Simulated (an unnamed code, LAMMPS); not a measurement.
# Glassy 85GeO2-15Li2O (mol %) (78 atoms): cheaper and dearer calculations compared, part 2 of 3

Aim: see how far forces, energy, pressure and gap of glassy 85GeO2-15Li2O (mol %) (78 atoms) move when the settings change, and what each change costs. A setting counts as converged where the r.m.s. difference of forces stays under 1 % of the r.m.s. force.

unnamed code; Kohn-Sham DFT, PBE, PAW (set soft_2), plane waves.

The cell: 22 Ge, 8 Li and 48 O. The quench rate of 30 K/ps is many orders above laboratory rates. The network of bonds at the start is that of the classical potential that made the cell. Only the Γ point is sampled in the main run, in a cell whose shortest periodic width is 10 Å.

So far. Step 7 (Cutoff 600 eV): Forces differ from the reference by 1.7 meV/Å r.m.s., 0.16 % of their size, well within a tolerance of 1 %; the energy by -4.6 meV/atom and the pressure by -0.028 GPa. It took 28 s and 9 cycles; the reference's time can't be set against it, since the two runs asked for unlike analyses. Step 8 (Functional BLYP): Forces differ from the reference by 57 meV/Å r.m.s., 5.2 % of their size; the pressure by +2.3 GPa and the gap by -0.018 eV.

### 9. Charge +1 (smearing 0.025 eV, spin polarised)

One electron is taken out with the atoms held, which probes the frontier levels; spin is allowed. Besides, the occupations change to fermi-dirac smearing of 0.025 eV.

This step: Kohn-Sham DFT, PBE, PAW (set soft_2), plane waves (unnamed code).

Contents of input.yaml:

```yaml
crystal:
  lattice:
    - [10.39453, 0.0, 0.0]
    - [0.0, 10.39453, 0.0]
    - [0.0, 0.0, 10.39453]
  atoms:
    [... the 78 atom lines of step 3 ...]
total_charge: 1
kpoints:
  mp_grid: { grid: [1, 1, 1] }
hamiltonian:
  xc: pbe
scf:
  occupations: { method: fermi_dirac, width: 0.025 }
output:
  forces: true
  stress: true
  populations: true
  dos:
    method: { smearing: { sigma: 0.1 } }
    de: 0.1
    projected: { site_lists: { Ge: [Ge], Li: [Li], O: [O] } }
  eigenvalues: true
  write_density: true
  write_potential: true
  volumetric_format: npy
magnetization:
  spin_polarized: true
```

Command:

```bash
$ dft run input.yaml --threads 4 --pin off --max-ram 8192MiB --backend cpu --events-out ev --progress --plain --runs-dir out
```

It took 88 s on 4 threads of Arm Neoverse V1, shared host; peak memory 2.5 GiB; 5.8 min of CPU time.

The program notes that spin was on with no starting moments and the stability of the SCF solution was not settled.

Keys that differ from the reference: magnetization.spin_polarized = true, scf.occupations.method = "fermi_dirac", scf.occupations.width = 0.025 and total_charge = 1.

Forces differ from the reference by 199 meV/Å r.m.s., 18 % of their size. It took 88 s and 42 cycles; the reference's time can't be set against it, since the two runs asked for unlike analyses. The charged cell sits on a uniform background, and 4 levels, counted over both spins, are partly filled, with a moment of 0.98 μB; smearing, self-interaction or a start without moments can each leave the charge so.

Read from the output:

```yaml
free_energy: -123365.5393 eV
free_energy_per_atom: -1581.6095 eV/atom
scf_cycles: 42
pressure: 5.562 GPa
r_m_s_force_component: 1.107 eV/Å
longest_force: 3.501 eV/Å
fermi_energy: 3.256 eV
levels_partly_filled_by_over_2_per_cent: 4
total_moment: 0.9817 μB
absolute_moment: 1.076 μB
spilling_of_the_projection: 0.005398
```

Length of the force by element and coordination:

| element | coordination | atoms | mean length of the force (eV/Å) | spread | least | most |
| --- | --- | --- | --- | --- | --- | --- |
| Ge | all | 22 | 2.04 | 0.796 | 0.726 | 3.50 |
| Ge | 4 | 20 | 2.02 | 0.800 | 0.726 | 3.50 |
| Ge | 5 | 1 | 3.01 | 0 | 3.01 | 3.01 |
| Ge | 6 | 1 | 1.58 | 0 | 1.58 | 1.58 |
| Li | all | 8 | 0.590 | 0.320 | 0.154 | 1.06 |
| Li | 2 | 1 | 0.154 | 0 | 0.154 | 0.154 |
| Li | 3 | 2 | 0.730 | 0.300 | 0.430 | 1.03 |
| Li | 4 | 5 | 0.621 | 0.285 | 0.169 | 1.06 |
| O | all | 48 | 1.81 | 0.658 | 0.86 | 3.24 |
| O | 2 | 31 | 1.69 | 0.566 | 0.86 | 3.06 |
| O | 3 | 13 | 2.18 | 0.733 | 0.948 | 3.24 |
| O | 4 | 2 | 1.83 | 0.602 | 1.23 | 2.43 |
| O | 5 | 2 | 1.11 | 0.122 | 0.992 | 1.24 |

Löwdin charges by element and coordination (they lack the spilled electrons, 0.043 e an atom on average):

| element | coordination | atoms | mean charge (e) | spread | least | most |
| --- | --- | --- | --- | --- | --- | --- |
| Ge | all | 22 | 1.62 | 0.0399 | 1.47 | 1.66 |
| Ge | 4 | 20 | 1.63 | 0.0237 | 1.58 | 1.66 |
| Ge | 5 | 1 | 1.59 | 0 | 1.59 | 1.59 |
| Ge | 6 | 1 | 1.47 | 0 | 1.47 | 1.47 |
| Li | all | 8 | 0.801 | 0.0189 | 0.769 | 0.837 |
| Li | 2 | 1 | 0.837 | 0 | 0.837 | 0.837 |
| Li | 3 | 2 | 0.784 | 0.0152 | 0.769 | 0.799 |
| Li | 4 | 5 | 0.800 | 0.0103 | 0.785 | 0.816 |
| O | all | 48 | -0.784 | 0.0667 | -1.01 | -0.698 |
| O | 2 | 31 | -0.753 | 0.0166 | -0.793 | -0.698 |
| O | 3 | 13 | -0.808 | 0.0492 | -0.956 | -0.744 |
| O | 4 | 2 | -0.910 | 0.0919 | -1.00 | -0.819 |
| O | 5 | 2 | -0.991 | 0.0221 | -1.01 | -0.969 |

Magnetic moments by element and coordination:

| element | coordination | atoms | mean moment (μB) | spread | least | most |
| --- | --- | --- | --- | --- | --- | --- |
| Ge | all | 22 | -2.0e-4 | 4.0e-4 | -0.0016 | 1.0e-4 |
| Ge | 4 | 20 | -1.0e-4 | 2.0e-4 | -0.001 | 1.0e-4 |
| Ge | 5 | 1 | -8.0e-4 | 0 | -8.0e-4 | -8.0e-4 |
| Ge | 6 | 1 | -0.0016 | 0 | -0.0016 | -0.0016 |
| Li | all | 8 | 1.0e-4 | 3.0e-4 | -2.0e-4 | 8.0e-4 |
| Li | 2 | 1 | 0 | 0 | 0 | 0 |
| Li | 3 | 2 | 2.0e-4 | 2.0e-4 | 0 | 4.0e-4 |
| Li | 4 | 5 | 1.0e-4 | 4.0e-4 | -2.0e-4 | 8.0e-4 |
| O | all | 48 | 0.0167 | 0.0352 | 0 | 0.173 |
| O | 2 | 31 | 0.0112 | 0.0276 | 0 | 0.151 |
| O | 3 | 13 | 0.0196 | 0.028 | 2.0e-4 | 0.107 |
| O | 4 | 2 | 0.0124 | 0.0054 | 0.0069 | 0.0178 |
| O | 5 | 2 | 0.0872 | 0.0854 | 0.0018 | 0.173 |

States in the cell by windows of 1 eV, zero at the Fermi level; the larger projections on atomic orbitals stand beside the total:

| from (eV) | to (eV) | total up | total down | O p | Ge p | Ge s |
| --- | --- | --- | --- | --- | --- | --- |
| -14 | -11 | 0.0 | 0.0 | 0.0 | 0.0 | 0.0 |
| -11 | -10 | 1.0 | 1.0 | 1.1 | 0.1 | 0.7 |
| -10 | -9 | 4.2 | 4.2 | 4.8 | 0.3 | 2.8 |
| -9 | -8 | 4.8 | 4.8 | 5.6 | 0.6 | 2.6 |
| -8 | -7 | 5.6 | 5.6 | 6.9 | 1.1 | 2.3 |
| -7 | -6 | 5.3 | 5.4 | 6.9 | 1.4 | 1.6 |
| -6 | -5 | 12.2 | 12.1 | 17.9 | 5.6 | 0.2 |
| -5 | -4 | 11.6 | 11.7 | 17.6 | 4.6 | 0.2 |
| -4 | -3 | 12.0 | 11.6 | 19.2 | 2.4 | 0.3 |
| -3 | -2 | 24.8 | 24.7 | 44.0 | 2.8 | 0.2 |
| -2 | -1 | 33.8 | 33.2 | 63.6 | 1.4 | 0.2 |
| -1 | 0 | 28.6 | 27.9 | 54.7 | 0.7 | 0.1 |
| 0 | 1 | 0.1 | 1.8 | 1.8 | 0.0 | 0.0 |
| 1 | 2 | 0.0 | 0.0 | 0.0 | 0.0 | 0.0 |
| 2 | 3 | 1.0 | 1.0 | 0.2 | 0.2 | 0.9 |
| 3 | 4 | 2.1 | 2.1 | 0.9 | 0.6 | 1.7 |
| 4 | 5 | 5.2 | 5.2 | 2.2 | 1.7 | 4.2 |

Between -26 and -14 eV lie 316 more states.

The levels nearest the highest filled one (over half full), pooled over k-points and spins:

| level less the highest filled one (eV) | occupation |
| --- | --- |
| -0.186 | 1 |
| -0.147 | 0.999 |
| -0.0964 | 0.991 |
| -0.0695 | 0.975 |
| -0.0396 | 0.921 |
| 0 | 0.706 |
| 0.0311 | 0.409 |
| 2.12 | 0 |
| 2.13 | 0 |
| 3.57 | 0 |
| 3.58 | 0 |
| 3.86 | 0 |

Spin density in the bc plane at fractional x = 0.613, with atoms of Ge and Li and O within 0.2 Å of it.

Ten even steps from '0' (-0.21 × 1e-2 e/Å³) to '9' (2.61 × 1e-2 e/Å³), each cell a mean:
```
00000000000000000000000000121
00000000000000000000000000000
00000000000000000000000001000
00000000000000000000000112200
00000000000000000000000124420
00123100011100000000000123310
01594100013200000000000011110
01231000001110000000000000000
00000000000100000000000000000
00000000000000000000011110000
00000000000000000000024331000
00000000000000000000024221000
00000000000000000000001100000
00000000000000000000000000000
00000000000000000000000000000
00000100000000000000000000000
00122310000000000000000000000
00132310000000000000000000000
00010000000000000000000000000
00000000000000000012100000000
00000000000000000136200000000
00000000000000000012110000121
10000000000000000001100001253
00000000000000000000000001583
```
Columns run along b (10.4 Å), rows up along c (10.4 Å). Atoms in or near the plane, at fractional coordinates: Ge at (0.24, 0.61), Li at (0.73, 0.72), Li at (0.54, 0.58), O at (0.46, 0.95), O at (0.67, 0.12), O at (0.11, 0.73), O at (0.79, 0.54), O at (0.93, 0.03), O at (0.15, 0.28).

Electrostatic potential energy in the bc plane at fractional x = 0.613, with atoms of Ge and Li and O within 0.2 Å of it. With pseudopotentials it is smooth inside the atoms' cores, unlike the true potential.

Ten even steps from '_' (-36 eV) to '@' (10 eV), each cell a mean:
```
**++##%%@@@@@@@@@@@@@@%%--____++##%%%%@@@@@@@@@@@@@@##++**
....--**%%@@@@@@@@@@@@%%--____++%%@@@@@@@@@@@@@@@@@@%%##--
____..++%%@@@@@@@@@@@@@@##++**%%@@@@@@@@@@@@@@@@@@@@%%**::
....::**%%@@@@@@@@@@@@@@%%%%%%%%@@@@@@@@@@@@@@@@@@@@%%##--
++==++**%%@@@@@@@@@@@@%%%%%%%%%%@@@@@@%%%%%%%%@@@@@@@@%%**
%%##::__::%%@@@@@@@@%%##%%%%%%@@@@@@@@%%++==++##@@@@@@%%%%
@@##..____++####%%**....==%%@@@@@@@@%%##--..--**%%%%%%##%%
%%%%++::--==----==++____==%%@@%%%%%%%%%%++==++##%%##++==##
%%@@@@%%**::____..++++**%%%%##****##%%%%%%%%%%%%%%##++==##
@@@@@@%%**..____..++%%@@@@%%++..::**%%@@@@%%**++##%%####%%
@@@@@@%%##==::::--**%%@@@@%%++::--**%%@@@@**____::%%@@@@@@
@@@@@@@@%%%%######%%@@@@@@@@%%####%%@@@@@@**____::%%@@@@@@
@@@@@@@@@@@@@@@@@@@@@@@@@@@@@@@@@@@@@@@@@@@@##++##%%@@@@@@
@@@@@@@@@@@@@@@@@@@@@@@@@@@@@@@@@@@@@@@@@@@@@@%%%%%%@@@@@@
@@@@@@@@@@@@@@@@@@@@@@@@@@@@@@@@@@@@@@@@@@@@@@@@@@@@@@@@@@
@@@@@@##++##@@@@@@@@@@@@@@@@@@@@@@@@@@@@@@@@@@@@@@@@@@@@@@
@@@@##..__..##@@@@@@@@@@@@@@@@@@@@@@@@@@@@@@@@@@@@@@@@@@@@
@@@@##..__..##@@@@@@@@@@@@@@@@@@@@@@@@@@@@@@@@@@@@@@@@@@@@
@@@@@@##++##@@@@@@@@@@@@@@@@@@@@@@@@@@@@@@@@%%%%%%%%@@@@@@
@@@@@@@@%%@@@@@@@@@@@@@@@@@@@@@@@@@@%%++**%%##**++##%%@@@@
@@@@%%##**##%%@@@@@@@@@@@@@@@@@@@@%%--____==**==--++##%%@@
@@@@%%**==++%%@@@@@@@@@@@@@@%%%%%%##--____++**====++++++##
%%@@%%##**##%%@@@@@@@@@@@@@@%%##**####**##%%%%####==____::
%%%%%%%%%%%%@@@@@@@@@@@@%%++++******%%@@@@@@@@@@%%**____..
```
Columns run along b (10.4 Å; values clipped at the 3rd and 97th percentile), rows up along c (10.4 Å). Atoms in or near the plane, at fractional coordinates: Ge at (0.24, 0.61), Li at (0.73, 0.72), Li at (0.54, 0.58), O at (0.46, 0.95), O at (0.67, 0.12), O at (0.11, 0.73), O at (0.79, 0.54), O at (0.93, 0.03), O at (0.15, 0.28).

### 10. Spin polarised

Spin is switched on, but no starting moments are typed.

input.yaml, the sections that differ from step 9:

```yaml
scf:
  occupations: { method: fixed }
output:
  forces: true
  stress: true
  populations: true
  dos:
    method: { smearing: { sigma: 0.1 } }
    de: 0.1
    projected: { site_lists: { Ge: [Ge], Li: [Li], O: [O] } }
  eigenvalues: true
# crystal, kpoints, hamiltonian, magnetization: as in step 9
# total_charge: removed
```

Run time: 23 s. Hardware: 4 threads; peak memory 1.7 GiB.

Forces differ from the reference by 0.022 meV/Å r.m.s., 0.002 % of their size. The run ended on the unpolarised solution; from a start without moments that doesn't show that none is preferred.

Numbers from this run:

```yaml
free_energy: -123362.0391 eV
free_energy_per_atom: -1581.5646 eV/atom
scf_cycles: 13
pressure: 5.254 GPa
r_m_s_force_component: 1.105 eV/Å
longest_force: 3.337 eV/Å
fermi_energy: 3.823 eV
spacing_of_highest_filled_and_lowest_empty_level: 1.46 eV
spilling_of_the_projection: 0.005495
```

Length of the force by element and coordination:

| element | coordination | atoms | mean length of the force (eV/Å) | spread | least | most |
| --- | --- | --- | --- | --- | --- | --- |
| Ge | all | 22 | 2.11 | 0.758 | 0.973 | 3.34 |
| Ge | 4 | 20 | 2.04 | 0.756 | 0.973 | 3.34 |
| Ge | 5 | 1 | 3.06 | 0 | 3.06 | 3.06 |
| Ge | 6 | 1 | 2.58 | 0 | 2.58 | 2.58 |
| Li | all | 8 | 0.633 | 0.295 | 0.133 | 0.996 |
| Li | 2 | 1 | 0.133 | 0 | 0.133 | 0.133 |
| Li | 3 | 2 | 0.714 | 0.280 | 0.434 | 0.994 |
| Li | 4 | 5 | 0.701 | 0.225 | 0.308 | 0.996 |
| O | all | 48 | 1.79 | 0.605 | 0.901 | 3.21 |
| O | 2 | 31 | 1.70 | 0.536 | 0.901 | 2.97 |
| O | 3 | 13 | 2.10 | 0.646 | 1.25 | 3.21 |
| O | 4 | 2 | 1.85 | 0.61 | 1.24 | 2.46 |
| O | 5 | 2 | 1.09 | 0.0308 | 1.06 | 1.12 |

Löwdin charges by element and coordination (they lack the spilled electrons, 0.044 e an atom on average):

| element | coordination | atoms | mean charge (e) | spread | least | most |
| --- | --- | --- | --- | --- | --- | --- |
| Ge | all | 22 | 1.61 | 0.0421 | 1.46 | 1.65 |
| Ge | 4 | 20 | 1.62 | 0.0265 | 1.55 | 1.65 |
| Ge | 5 | 1 | 1.58 | 0 | 1.58 | 1.58 |
| Ge | 6 | 1 | 1.46 | 0 | 1.46 | 1.46 |
| Li | all | 8 | 0.797 | 0.0191 | 0.764 | 0.833 |
| Li | 2 | 1 | 0.833 | 0 | 0.833 | 0.833 |
| Li | 3 | 2 | 0.779 | 0.0154 | 0.764 | 0.795 |
| Li | 4 | 5 | 0.796 | 0.0103 | 0.781 | 0.812 |
| O | all | 48 | -0.798 | 0.0746 | -1.08 | -0.728 |
| O | 2 | 31 | -0.764 | 0.0146 | -0.801 | -0.728 |
| O | 3 | 13 | -0.823 | 0.0585 | -0.973 | -0.755 |
| O | 4 | 2 | -0.919 | 0.0905 | -1.01 | -0.829 |
| O | 5 | 2 | -1.05 | 0.0321 | -1.08 | -1.01 |

States in the cell by windows of 1 eV, zero at the Fermi level; the larger projections on atomic orbitals stand beside the total:

| from (eV) | to (eV) | total up | total down | O p | Ge p | Ge s |
| --- | --- | --- | --- | --- | --- | --- |
| -10 | -9 | 4.3 | 4.3 | 5.0 | 0.4 | 2.6 |
| -9 | -8 | 4.8 | 4.8 | 5.7 | 0.8 | 2.3 |
| -8 | -7 | 7.1 | 7.1 | 9.0 | 1.7 | 2.4 |
| -7 | -6 | 6.7 | 6.7 | 9.6 | 2.8 | 0.5 |
| -6 | -5 | 14.3 | 14.3 | 21.2 | 6.5 | 0.2 |
| -5 | -4 | 8.4 | 8.4 | 13.1 | 2.3 | 0.2 |
| -4 | -3 | 20.4 | 20.4 | 34.6 | 3.3 | 0.3 |
| -3 | -2 | 29.9 | 29.9 | 55.6 | 1.9 | 0.2 |
| -2 | -1 | 31.9 | 31.9 | 61.3 | 1.0 | 0.1 |
| -1 | 0 | 11.8 | 11.8 | 22.6 | 0.3 | 0.1 |
| 0 | 1 | 1.3 | 1.3 | 2.5 | 0.0 | 0.0 |
| 1 | 2 | 1.0 | 1.0 | 0.2 | 0.2 | 0.9 |
| 2 | 3 | 0.7 | 0.7 | 0.3 | 0.2 | 0.5 |
| 3 | 4 | 3.9 | 3.9 | 1.6 | 1.2 | 3.3 |
| 4 | 5 | 5.6 | 5.6 | 2.4 | 2.1 | 4.1 |

With fixed occupations the program's Fermi level is the highest filled level; weight inside the gap is the broadening of levels at its edges.

Between -26 and -10 eV lie 322 more states.

The levels nearest the highest filled one (over half full), pooled over k-points and spins:

| level less the highest filled one (eV) | occupation |
| --- | --- |
| -0.0849 | 1 |
| -0.0849 | 1 |
| -0.0526 | 1 |
| -0.0526 | 1 |
| 0 | 1 |
| 0 | 1 |
| 1.46 | 0 |
| 1.46 | 0 |
| 2.94 | 0 |
| 2.94 | 0 |
| 3.23 | 0 |
| 3.23 | 0 |

### 11. Cutoff 350 eV

A lower cutoff means fewer plane waves; the question is what that does to the forces. It goes from 420 to 350 eV.

input.yaml, the sections that differ from step 10:

```yaml
output:
  forces: true
  stress: true
  populations: intrinsic
  dos:
    method: { smearing: { sigma: 0.08 } }
    de: 0.1
    projected: { site_lists: { Ge: [Ge], Li: [Li], O: [O] } }
  eigenvalues: true
basis:
  ecutwfc: "350 eV"
# crystal, kpoints, hamiltonian, scf: as in step 10
# magnetization: removed
```

The job ended after 14 s (4 threads; peak memory 1.2 GiB).

The program notes that the cutoff lies under the one recommended for these potentials.

Forces differ from the reference by 16 meV/Å r.m.s., 1.4 % of their size, over a tolerance of 1 %; the energy by +53 meV/atom, the pressure by +0.19 GPa and the gap by -0.0094 eV.

### 12. What each setting buys

Each row is set against the plane-wave reference (Kohn-Sham DFT, PBE, PAW (set soft_2), plane waves; r.m.s. force component 1.11 eV/Å). Energies are set beside the reference only for runs with its functional, potentials and electron count. The program adds a Pulay correction for the finite basis to its stress, so pressure follows the cutoff otherwise than in a code without one. Times are for 4 threads of Arm Neoverse V1, shared host. The reference's time includes ELF and grids, which some other runs skip.

| run | Δ force, r.m.s. (meV/Å) | share of r.m.s. force (%) | Δ energy (meV/atom) | Δ pressure (GPa) | Δ gap (eV) | cycles | time | host memory (GiB) |
| --- | --- | --- | --- | --- | --- | --- | --- | --- |
| reference | - | - | - | - | - | 9 | 20 s | 1.5 |
| functional HSE06 | 202 | 18.3 | - | -5.63 | 1.71 | 20 | 5.5 min | 3.5 |
| accuracy high | 0.015 | 0.0014 | 0 | 0 | 0 | 12 | 22 s | 1.6 |
| k-mesh 2×2×2 | 10.4 | 0.939 | -2.67 | 0.0316 | -0.0016 | 9 | 2.8 min | 5.4 |
| cutoff 600 eV | 1.72 | 0.156 | -4.59 | -0.0279 | 0.0013 | 9 | 28 s | 2.4 |
| functional BLYP | 57.4 | 5.19 | - | 2.32 | -0.0182 | 10 | 19 s | 1.5 |
| charge +1 (smearing 0.025 eV, spin polarised) | 199 | 18.0 | - | - | - | 42 | 88 s | 2.5 |
| spin polarised § | 0.022 | 0.002 | 0 | 1.0e-4 | 0 | 13 | 23 s | 1.7 |
| cutoff 350 eV | 15.5 | 1.41 | 53.1 | 0.194 | -0.0094 | 9 | 14 s | 1.2 |

§ No starting moments were typed, so this run doesn't test for magnetism.

(Continued in part 3 of 3.)

[Logs are printed without paths, hosts, clocks, repeated set-up lines and the standing remarks that a program may print on its own settings, such as how far it seeks lower states.]

[Hosts, paths, dates, database ids (printed as entryN), source tags and the programs' standing remarks are cut or masked in the printed files.]
